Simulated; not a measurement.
# Changed inputs in constrained RPA: ZrS2 (1H sheet)

Wanted: the sensitivity and cost of U and J for ZrS2 (1H sheet).

Program: an electronic-structure code. Level of theory: constrained RPA on PBE, plane waves, PAW. Results are calculated unless marked as measured.

## 1. The structure

The cell holds 3 atoms: 1 Zr and 2 S. Its edges and angles: a = 3.575 Å, b = 3.575 Å, c = 30.263 Å, α = 90.0°, β = 90.0°, γ = 120.0°. Vacuum lies along c.

The structure was relaxed with PBE. The structure was generated from a model, not taken from a measurement. The runs that relaxed it are not among those shown. The program's search for lower electronic states was switched off, so nothing shows that the state found is the lowest. The default PAW set here is soft_2. Its files were made with PBE. The Coulomb interaction is cut off across the vacuum.

## 2. Base: Zr d, bands c1 to c5, 6×6×1 mesh, medium accuracy

Constrained RPA screens the interaction with every transition except those inside the target bands, which a later many-body model would treat itself.

File input.yaml:

```yaml
crystal:
  lattice:
    - [-3.09592184, 1.78743131, 0.0]
    - [0.0, -3.57486262, 0.0]
    - [0.0, 0.0, 30.26341314]
  atoms:
    - { symbol: Zr, position: [0.0, 0.0, 0.3124002101] }
    - { symbol: S, position: [0.3333333333, 0.6666666667, 0.3643451049] }
    - { symbol: S, position: [0.3333333333, 0.6666666667, 0.2604553153] }
  periodic: [true, true, false]
kpoints:
  mp_grid: { grid: [12, 12, 1] }
hamiltonian:
  xc: pbe
scf:
  occupations: { method: gaussian, width: 0.08 }
  n_extra_bands: 19
  max_iter: 150
  lower_state_search: "off"
output:
  crpa:
    kmesh: [6, 6, 1]
    target_bands: [c1, c5]
    projections: [{ species: Zr, l: d, shell: 4 }]
  local_orbitals:
    kmesh: [12, 12, 1]
    orbitals: [{ species: Zr, l: d, shell: 4 }]
    window: { bands: [c1, c5] }
    seedname: lo
```

Started as:

```
> dft run input.yaml --threads 4 --pin off --max-ram 14745MiB --backend cpu --events-out ev --progress --plain --runs-dir out
```

Numbers of over 12 decimals in the logs are rounded to 6 here.

The program printed:

```text
scf.n_extra_bands = 19 over 12 filled bands (N_el = 24.0): the run solves 31 bands
Engine: dft, aarch64-unknown-linux-gnu
Pseudopotentials: kind: paw
Pseudopotential: Zr, paw, valence charge 12, recommended cutoff 420 eV (normal), Zr.paw
Pseudopotential: S, paw, valence charge 6, recommended cutoff 420 eV (normal), S.paw
Functional definition: PBE
  parameter kappa = 0.804
  parameter beta = 0.066725
  exchange = pbe_x(kappa = kappa, mu = beta*pi^2/3)
  correlation = pbe_c(beta = beta)
Crystal: 3 atoms, lattice volume = 334.940 Å³
Basis set: ecut = 420 eV, 6455 PW (Γ)
Bands: 31, of which v1, the nominal top of the filled ones, is band 12 counted from 1 (11 counted from 0)
Symmetry: 12 space group operations
Space group: P-6m2 (ITA 187), of the structure as read, at distance tolerance 6.9e-5 Å
k-points: 19 of 144 (time reversal used)
Non-local potential: Zr, projectors of the file, l = 0: 3, l = 1: 2, l = 2: 2, l = 3: 2
Non-local potential: S, projectors of the file, l = 0: 2, l = 1: 2, l = 2: 2
PAW form: soft (Blöchl's): semilocal exchange-correlation on the pseudo side does not see the compensation charge
PAW one-centre angular grid: Zr, 590 points (default); XC on 64 Gauss nodes
PAW one-centre angular grid: S, 110 points (default); XC on 64 Gauss nodes
Initial density: superposition of atomic densities (neutral atoms: chi_scale 0, normalization atom), corrected by the library's trained network
Initial wavefunctions: pseudopotential atomic-orbital guess
Functional: x = pbe(κ = 0.804, μ = 0.219515), c = pbe(β = 0.066725)
SCF iter   1: F=—  HF=-5992.074869 eV  |F-HF|=—  |Δ(HF+E_count)|=         —  Δρ=2.13e-3  dr2=1.81e-2  ethr=1.77e-3  ⟨swp⟩=10.3  Hψ=4608  notcnv=0  defer=176
preconditioner: auto → none  [insulator: Δε(μ)=1.070 eV  Ē_g=12.572 eV  σ=0.080 eV  W_gap=1.00  n_scr=16 (ndim 8)  ℏωp=8.1 eV  f_vac=0.769  D(μ)=0.00/eV (n_scr^D=0)  ε∞_Penn≈1.4]
SCF iter   2: F=—  HF=-5992.083209 eV  |F-HF|=—  |Δ(HF+E_count)|=   8.34e-3  Δρ=1.93e-3  dr2=3.37e-2  ethr=7.54e-5  ⟨swp⟩=3.3  Hψ=1136  notcnv=0  defer=258
SCF iter   3: F=—  HF=-5992.078923 eV  |F-HF|=—  |Δ(HF+E_count)|=   4.29e-3  Δρ=8.07e-4  dr2=2.94e-3  ethr=7.54e-5  ⟨swp⟩=2.2  Hψ=539  notcnv=0  defer=258
SCF iter   4: F=—  HF=-5992.079833 eV  |F-HF|=—  |Δ(HF+E_count)|=   9.10e-4  Δρ=2.43e-4  dr2=1.45e-4  ethr=1.22e-5  ⟨swp⟩=3.3  Hψ=627  notcnv=0  defer=258
SCF iter   5: F=—  HF=-5992.080041 eV  |F-HF|=—  |Δ(HF+E_count)|=   2.09e-4  Δρ=5.50e-5  dr2=7.33e-6  ethr=6.04e-7  ⟨swp⟩=3.1  Hψ=668  notcnv=0  defer=258
SCF iter   6: F=—  HF=-5992.080055 eV  |F-HF|=—  |Δ(HF+E_count)|=   1.30e-5  Δρ=7.07e-6  dr2=3.30e-7  ethr=3.05e-8  ⟨swp⟩=3.2  Hψ=849  notcnv=0  defer=263
SCF iter   7: F=-5992.080055 eV  HF=-5992.080055 eV  |F-HF|=3.16e-8  |Δ(HF+E_count)|=   1.08e-7  Δρ=2.08e-6  dr2=5.75e-9  ethr=4.17e-10  ⟨swp⟩=20.5  Hψ=5945  notcnv=0
SCF 1 converged in 7 iterations: F = -5992.080055 eV  dr2 = 5.75e-9
[...]
NSCF: frozen V_eff on 22 k-points
NSCF: frozen V_eff on 7 k-points
[...]
cRPA screening: q 1/36
cRPA screening: q 2/36
cRPA screening: q 8/36 (q-point 3)
cRPA screening: q 14/36 (q-point 4)
cRPA screening: q 17/36 (q-point 8)
cRPA screening: q 23/36 (q-point 9)
cRPA screening: q 35/36 (q-point 15)
SCF converged after 7 iterations
Free energy (F): -5992.080055 eV
Harris-Foulkes:  -5992.080055 eV  (|F-HF|=3.16e-8)
Internal energy: -5992.080055 eV  (E = F + TS)
E sigma→0 (E₀):  -5992.080055 eV
Fermi energy:    -6.371178 eV
--- Per-component energies (eV) ---
  E_band       = -488.659631
  E_kinetic    = 545.968790
  E_local      = -29892.193470  (includes V_loc(G=0)·N_el)
  E_nonlocal   = 135.228070
  E_hartree    = 14588.980961
  E_xc         = -356.297591
  E_vxc        = -366.197462  (∫ρ·V_xc dr)
  E_paw        = -4153.980645  (= ΣΔE_a)
  E_vpaw       = -89.426194  (= ΣTr[D̂ρ^β])
  E_aug_tail   = 0.000027  (compensation charges beyond the density's cutoff)
  E_ewald      = 13140.213803
  E_smearing   = -0.000000  (= −TS)
  E_closure    = -0.000000  (closes the sum)
  Σ components = -5992.080055   (vs F -5992.080055, Δ=0.00e0)
--- Band table (eV; the first three rows and the last of 19) ---
  k-point 0: bands = [... 8 lower, -8.4202, -7.4708, -7.4708, -7.1459, -4.4215, -3.1051, -3.1051, -2.9730, ... 15 higher]
  k-point 1: bands = [... 8 lower, -8.3546, -7.7864, -7.5861, -6.9773, -4.5809, -3.1442, -3.0155, -3.0038, ... 15 higher]
  k-point 2: bands = [... 8 lower, -8.2819, -8.1760, -7.8647, -6.9143, -5.0172, -3.0997, -3.0750, -2.9775, ... 15 higher]
  k-point 18: bands = [... 8 lower, -9.3357, -9.1849, -8.2861, -7.4162, -5.2746, -3.8120, -1.7439, -1.7226, ... 15 higher]
  ° read free of the cell's end (the report's vacuum.weakly_bound_levels)
  °? not known for the slab's own: over its row's bound_up_to_ev there, or no deeper under its free states than its continued_xc_part_ev in size
--- cRPA (band scheme, projected local orbitals): target bands 13..17 (1-based), 5 Wannier function(s), 6×6×1 mesh, 34 bands' worth read of 39 solved, ecut_chi 136.0 eV, v(q+G=0) probe_charge, pair densities all_electron ---
  χ-basis size per q: N_G = 1182..1236
  window electrons = 0.0000, filled by tetrahedron_uncorrected; constrained ε̄⁻¹(q = 0, 0) head = 0.582779; min gauge Gram eig = 0.4700
  Kanamori averages over each shell's own Wannier functions (sites counted from 0, functions from 1):
    Site 0, 4D, 5 of 5 d orbitals (Wannier functions 1, 2, 3, 4, 5; wannier90's mr 1, 2, 3, 4, 5):
      screened: U = 2.5623 eV, U' = 2.1497 eV, J = 0.1989 eV
      screened d-shell averages: U_bar = F0 = 2.2322 eV, J_bar = 0.2814 eV
      screened, to within: U = 5.4e-3 eV, U' = 5.4e-3 eV, J = 3.5e-4 eV
      screened d-shell averages, to within: U_bar = 4.7e-3 eV, J_bar = 5.1e-4 eV
      bare: V = 8.9134 eV, V' = 8.2969 eV, J = 0.2975 eV
      bare d-shell averages: V_bar = F0 = 8.4202 eV, J_bar = 0.4208 eV
  Hermiticity witness max|P − P†| over intra, direct and exchange elements: 1.07e-14 eV (screened), 1.78e-15 eV (bare)
  Reality witness max|Im| over intra, direct and exchange elements: 3.03e-10 eV (screened), 5.08e-15 eV (bare)
```

The job ended after 3 min (4 threads of Arm Neoverse V1, shared host; peak memory 1.9 GiB; 12 min of CPU time).

Numbers from this step:

* U: 2.562 eV
* U prime (inter-orbital): 2.150 eV
* J: 0.1989 eV
* bare V: 8.913 eV
* bare J: 0.2975 eV
* stated bound on U: 0.005302 eV
* U over bare V: 0.2875
* electrons in the window: 0
* head of the constrained inverse dielectric matrix: 0.5828
* least eigenvalue of the projection's overlap: 0.4700
* target functions: 5
* bands in the sums: 34
* r.m.s. miss of the model bands: 3.74e-4 eV
* width of the target bands: 4.664 eV
* weight of the projected orbitals in the window: 0.6710

On the Zr d shell, screening brings the on-site interaction from 8.9 eV down to U = 2.56 eV.

## 3. Changed: 9×9×1 mesh

input.yaml, as its differences from that of step 2:

```diff
@@ -21,9 +21,4 @@
   crpa:
-    kmesh: [6, 6, 1]
+    kmesh: [9, 9, 1]
     target_bands: [c1, c5]
     projections: [{ species: Zr, l: d, shell: 4 }]
-  local_orbitals:
-    kmesh: [12, 12, 1]
-    orbitals: [{ species: Zr, l: d, shell: 4 }]
-    window: { bands: [c1, c5] }
-    seedname: lo
```

The program printed:

```text
[...]
Crystal: 3 atoms, lattice volume = 334.940 Å³
Basis set: ecut = 420 eV, 6455 PW (Γ)
Bands: 31, of which v1, the nominal top of the filled ones, is band 12 counted from 1 (11 counted from 0)
Symmetry: 12 space group operations
[...]
k-points: 19 of 144 (time reversal used)
[...]
SCF iter   1: F=—  HF=-5992.074869 eV  |F-HF|=—  |Δ(HF+E_count)|=         —  Δρ=2.13e-3  dr2=1.81e-2  ethr=1.77e-3  ⟨swp⟩=10.3  Hψ=4608  notcnv=0  defer=176
[...]
SCF iter   7: F=-5992.080055 eV  HF=-5992.080055 eV  |F-HF|=3.16e-8  |Δ(HF+E_count)|=   1.08e-7  Δρ=2.08e-6  dr2=5.75e-9  ethr=4.17e-10  ⟨swp⟩=20.5  Hψ=5945  notcnv=0
SCF 1 converged in 7 iterations: F = -5992.080055 eV  dr2 = 5.75e-9
[...]
NSCF: frozen V_eff on 12 k-points
[...]
cRPA screening: q 1/81
cRPA screening: q 2/81
cRPA screening: q 8/81 (q-point 3)
cRPA screening: q 14/81 (q-point 4)
[...]
Fermi energy:    -6.371178 eV
[...]
--- Band table (eV; the first three rows and the last of 19) ---
  k-point 0: bands = [... 8 lower, -8.4202, -7.4708, -7.4708, -7.1459, -4.4215, -3.1051, -3.1051, -2.9730, ... 15 higher]
  k-point 1: bands = [... 8 lower, -8.3546, -7.7864, -7.5861, -6.9773, -4.5809, -3.1442, -3.0155, -3.0038, ... 15 higher]
  k-point 2: bands = [... 8 lower, -8.2819, -8.1760, -7.8647, -6.9143, -5.0172, -3.0997, -3.0750, -2.9775, ... 15 higher]
  k-point 18: bands = [... 8 lower, -9.3357, -9.1849, -8.2861, -7.4162, -5.2746, -3.8120, -1.7439, -1.7226, ... 15 higher]
  ° read free of the cell's end (the report's vacuum.weakly_bound_levels)
[...]
χ-basis size per q: N_G = 1182..1234
[...]
screened: U = 2.5634 eV, U' = 2.1506 eV, J = 0.1990 eV
      screened d-shell averages: U_bar = F0 = 2.2332 eV, J_bar = 0.2815 eV
      screened, to within: U = 5.2e-3 eV, U' = 5.2e-3 eV, J = 3.4e-4 eV
      screened d-shell averages, to within: U_bar = 4.6e-3 eV, J_bar = 5.0e-4 eV
      bare: V = 8.8952 eV, V' = 8.2780 eV, J = 0.2976 eV
      bare d-shell averages: V_bar = F0 = 8.4015 eV, J_bar = 0.4210 eV
[...]
[key lines of the parts left out:]
SCF converged after 7 iterations
Free energy (F): -5992.080055 eV
```

It took 9.1 min on 4 threads; peak memory 2.1 GiB.

This step gave:

- U: 2.563 eV
- U prime (inter-orbital): 2.151 eV
- J: 0.1990 eV
- bare V: 8.895 eV
- bare J: 0.2976 eV
- stated bound on U: 0.005197 eV
- U over bare V: 0.2882
- electrons in the window: 0
- head of the constrained inverse dielectric matrix: 0.6020
- least eigenvalue of the projection's overlap: 0.4700
- target functions: 5
- bands in the sums: 34
- width of the target bands: 4.664 eV
- weight of the projected orbitals in the window: 0.6710

On the Zr d shell, screening brings the on-site interaction from 8.9 eV down to U = 2.56 eV.

## 4. Changed: 3×3×1 mesh

input.yaml, as its differences from that of step 3:

```diff
@@ -21,3 +21,3 @@
   crpa:
-    kmesh: [9, 9, 1]
+    kmesh: [3, 3, 1]
     target_bands: [c1, c5]
```

The program printed:

```text
[...]
Crystal: 3 atoms, lattice volume = 334.940 Å³
Basis set: ecut = 420 eV, 6455 PW (Γ)
Bands: 31, of which v1, the nominal top of the filled ones, is band 12 counted from 1 (11 counted from 0)
Symmetry: 12 space group operations
[...]
k-points: 19 of 144 (time reversal used)
[...]
χ-basis size per q: N_G = 1182..1227
[...]
screened: U = 2.5269 eV, U' = 2.1141 eV, J = 0.1976 eV
      screened d-shell averages: U_bar = F0 = 2.1967 eV, J_bar = 0.2802 eV
      screened, to within: U = 5.5e-3 eV, U' = 5.5e-3 eV, J = 3.8e-4 eV
      screened d-shell averages, to within: U_bar = 4.7e-3 eV, J_bar = 5.7e-4 eV
      bare: V = 9.0878 eV, V' = 8.4746 eV, J = 0.2953 eV
      bare d-shell averages: V_bar = F0 = 8.5972 eV, J_bar = 0.4179 eV
[...]
[key lines of the parts left out:]
SCF converged after 7 iterations
Free energy (F): -5992.080055 eV
Fermi energy:    -6.371178 eV
```

The job ended after 42 s (4 threads; peak memory 1.8 GiB).

Numbers from this step:

| Property | Result |
| --- | --- |
| U | 2.527 eV |
| U prime (inter-orbital) | 2.114 eV |
| J | 0.1976 eV |
| bare V | 9.088 eV |
| bare J | 0.2953 eV |
| stated bound on U | 0.005435 eV |
| U over bare V | 0.2781 |
| electrons in the window | 0 |
| head of the constrained inverse dielectric matrix | 0.5472 |
| least eigenvalue of the projection's overlap | 0.4700 |
| target functions | 5 |
| bands in the sums | 34 |
| width of the target bands | 4.664 eV |
| weight of the projected orbitals in the window | 0.6710 |

On the Zr d shell, screening brings the on-site interaction from 9.1 eV down to U = 2.53 eV.

## 5. Changed: accuracy high

input.yaml, as its differences from that of step 4:

```diff
@@ -21,4 +21,5 @@
   crpa:
-    kmesh: [3, 3, 1]
+    kmesh: [6, 6, 1]
     target_bands: [c1, c5]
     projections: [{ species: Zr, l: d, shell: 4 }]
+    accuracy: high
```

The program printed:

```text
[...]
Crystal: 3 atoms, lattice volume = 334.940 Å³
Basis set: ecut = 420 eV, 6455 PW (Γ)
Bands: 31, of which v1, the nominal top of the filled ones, is band 12 counted from 1 (11 counted from 0)
Symmetry: 12 space group operations
[...]
k-points: 19 of 144 (time reversal used)
[...]
χ-basis size per q: N_G = 1182..1236
[...]
screened: U = 2.5632 eV, U' = 2.1504 eV, J = 0.1990 eV
      screened d-shell averages: U_bar = F0 = 2.2330 eV, J_bar = 0.2815 eV
      screened, to within: U = 7.1e-4 eV, U' = 7.1e-4 eV, J = 2.8e-5 eV
      screened d-shell averages, to within: U_bar = 6.6e-4 eV, J_bar = 4.1e-5 eV
      bare: V = 8.9134 eV, V' = 8.2969 eV, J = 0.2975 eV
      bare d-shell averages: V_bar = F0 = 8.4202 eV, J_bar = 0.4208 eV
[...]
[key lines of the parts left out:]
SCF converged after 7 iterations
Free energy (F): -5992.080055 eV
Fermi energy:    -6.371178 eV
```

Elapsed: 4.9 min, on 4 threads; peak memory 1.9 GiB; 19 min of CPU time.

This step gave:

```yaml
u: 2.563 eV
u_prime_inter_orbital: 2.150 eV
j: 0.1990 eV
bare_v: 8.913 eV
bare_j: 0.2975 eV
stated_bound_on_u: 7.07e-4 eV
u_over_bare_v: 0.2876
electrons_in_the_window: 0
head_of_the_constrained_inverse_dielectric_matrix: 0.5828
least_eigenvalue_of_the_projection_s_overlap: 0.4700
target_functions: 5
bands_in_the_sums: 34
width_of_the_target_bands: 4.664 eV
weight_of_the_projected_orbitals_in_the_window: 0.6710
```

On the Zr d shell, screening brings the on-site interaction from 8.9 eV down to U = 2.56 eV.

## 6. Changed: sums over states

input.yaml, as its differences from that of step 5:

```diff
@@ -24,2 +24,4 @@
     projections: [{ species: Zr, l: d, shell: 4 }]
-    accuracy: high
+    accuracy: sum_over_states
+    n_empty_bands: 24
+    ecut_chi: 250
```

The program printed:

```text
[...]
Crystal: 3 atoms, lattice volume = 334.940 Å³
Basis set: ecut = 420 eV, 6455 PW (Γ)
Bands: 31, of which v1, the nominal top of the filled ones, is band 12 counted from 1 (11 counted from 0)
Symmetry: 12 space group operations
[...]
k-points: 19 of 144 (time reversal used)
[...]
χ-basis size per q: N_G = 2970..3036
[...]
U and J over all bands: no bound (output.crpa.accuracy: sum_over_states); those below are of the sums over the bands read on the sphere of ecut_chi, with what the atoms add
[...]
screened: U = 2.6854 eV, U' = 2.2136 eV, J = 0.2278 eV
      screened d-shell averages: U_bar = F0 = 2.3080 eV, J_bar = 0.3222 eV
      bare: V = 8.9134 eV, V' = 8.2969 eV, J = 0.2975 eV
      bare d-shell averages: V_bar = F0 = 8.4202 eV, J_bar = 0.4208 eV
[...]
[key lines of the parts left out:]
SCF converged after 7 iterations
Free energy (F): -5992.080055 eV
Fermi energy:    -6.371178 eV
```

Wall time 44 s (4 threads); peak memory 1.2 GiB.

This variant gives U = 2.69 eV against 2.56 eV. It is a finite sum over empty states with no bound on its error and stays out of the table below.

## 7. Changed: a window that cuts the target bands

input.yaml, as its differences from that of step 6:

```diff
@@ -22,6 +22,3 @@
     kmesh: [6, 6, 1]
-    target_bands: [c1, c5]
+    target_bands: [c2, c6]
     projections: [{ species: Zr, l: d, shell: 4 }]
-    accuracy: sum_over_states
-    n_empty_bands: 24
-    ecut_chi: 250
```

The program printed:

```text
scf.n_extra_bands = 19 over 12 filled bands (N_el = 24.0): the run solves 31 bands
Engine: dft, aarch64-unknown-linux-gnu
Pseudopotentials: kind: paw
Pseudopotential: Zr, paw, valence charge 12, recommended cutoff 420 eV (normal), Zr.paw
Pseudopotential: S, paw, valence charge 6, recommended cutoff 420 eV (normal), S.paw
Functional definition: PBE
  parameter kappa = 0.804
  parameter beta = 0.066725
[...]
° read free of the cell's end (the report's vacuum.weakly_bound_levels)
  °? not known for the slab's own: over its row's bound_up_to_ev there, or no deeper under its free states than its continued_xc_part_ev in size
Error: cRPA refused: cRPA: band c1 at k-index 0 must be full below output.crpa.target_bands = [c2, c6] or empty above, but its occupation deviates by 1.00e0 of a full band (tolerance 1e-3). Include the band in the window or, for the tail of a fermi_dirac temperature, lower scf.occupations.width or leave the width out
[key lines of the parts left out:]
SCF converged after 7 iterations
Free energy (F): -5992.080055 eV
Fermi energy:    -6.371178 eV
```

Wall time 10 s (4 threads); peak memory 0.71 GiB.

The self-consistent loop converged; the step after it was not made. The program's words: cRPA refused: cRPA: band c1 at k-index 0 must be full below output.crpa.target_bands = [c2, c6] or empty above, but its occupation deviates by 1.00e0 of a full band (tolerance 1e-3). Include the band in the window or, for the tail of a fermi_dirac temperature, lower scf.occupations.width or leave the width out

The fault put into this input: a window that cuts the target bands.

(Part 1 of 2 ends here.)

[Paths, hosts, dates, memory and timing lines, banners, echoed tables and standing remarks are left out of the program output.]

[Logs are printed without paths, hosts, clocks, repeated set-up lines and the standing remarks that a program may print on its own settings, such as how far it seeks lower states.]

[Runs of the session that timed out or met a known fault of the program may be left out.]

[Hosts, paths, dates, database ids (printed as entryN), source tags and the programs' standing remarks are cut or masked in the printed files.]
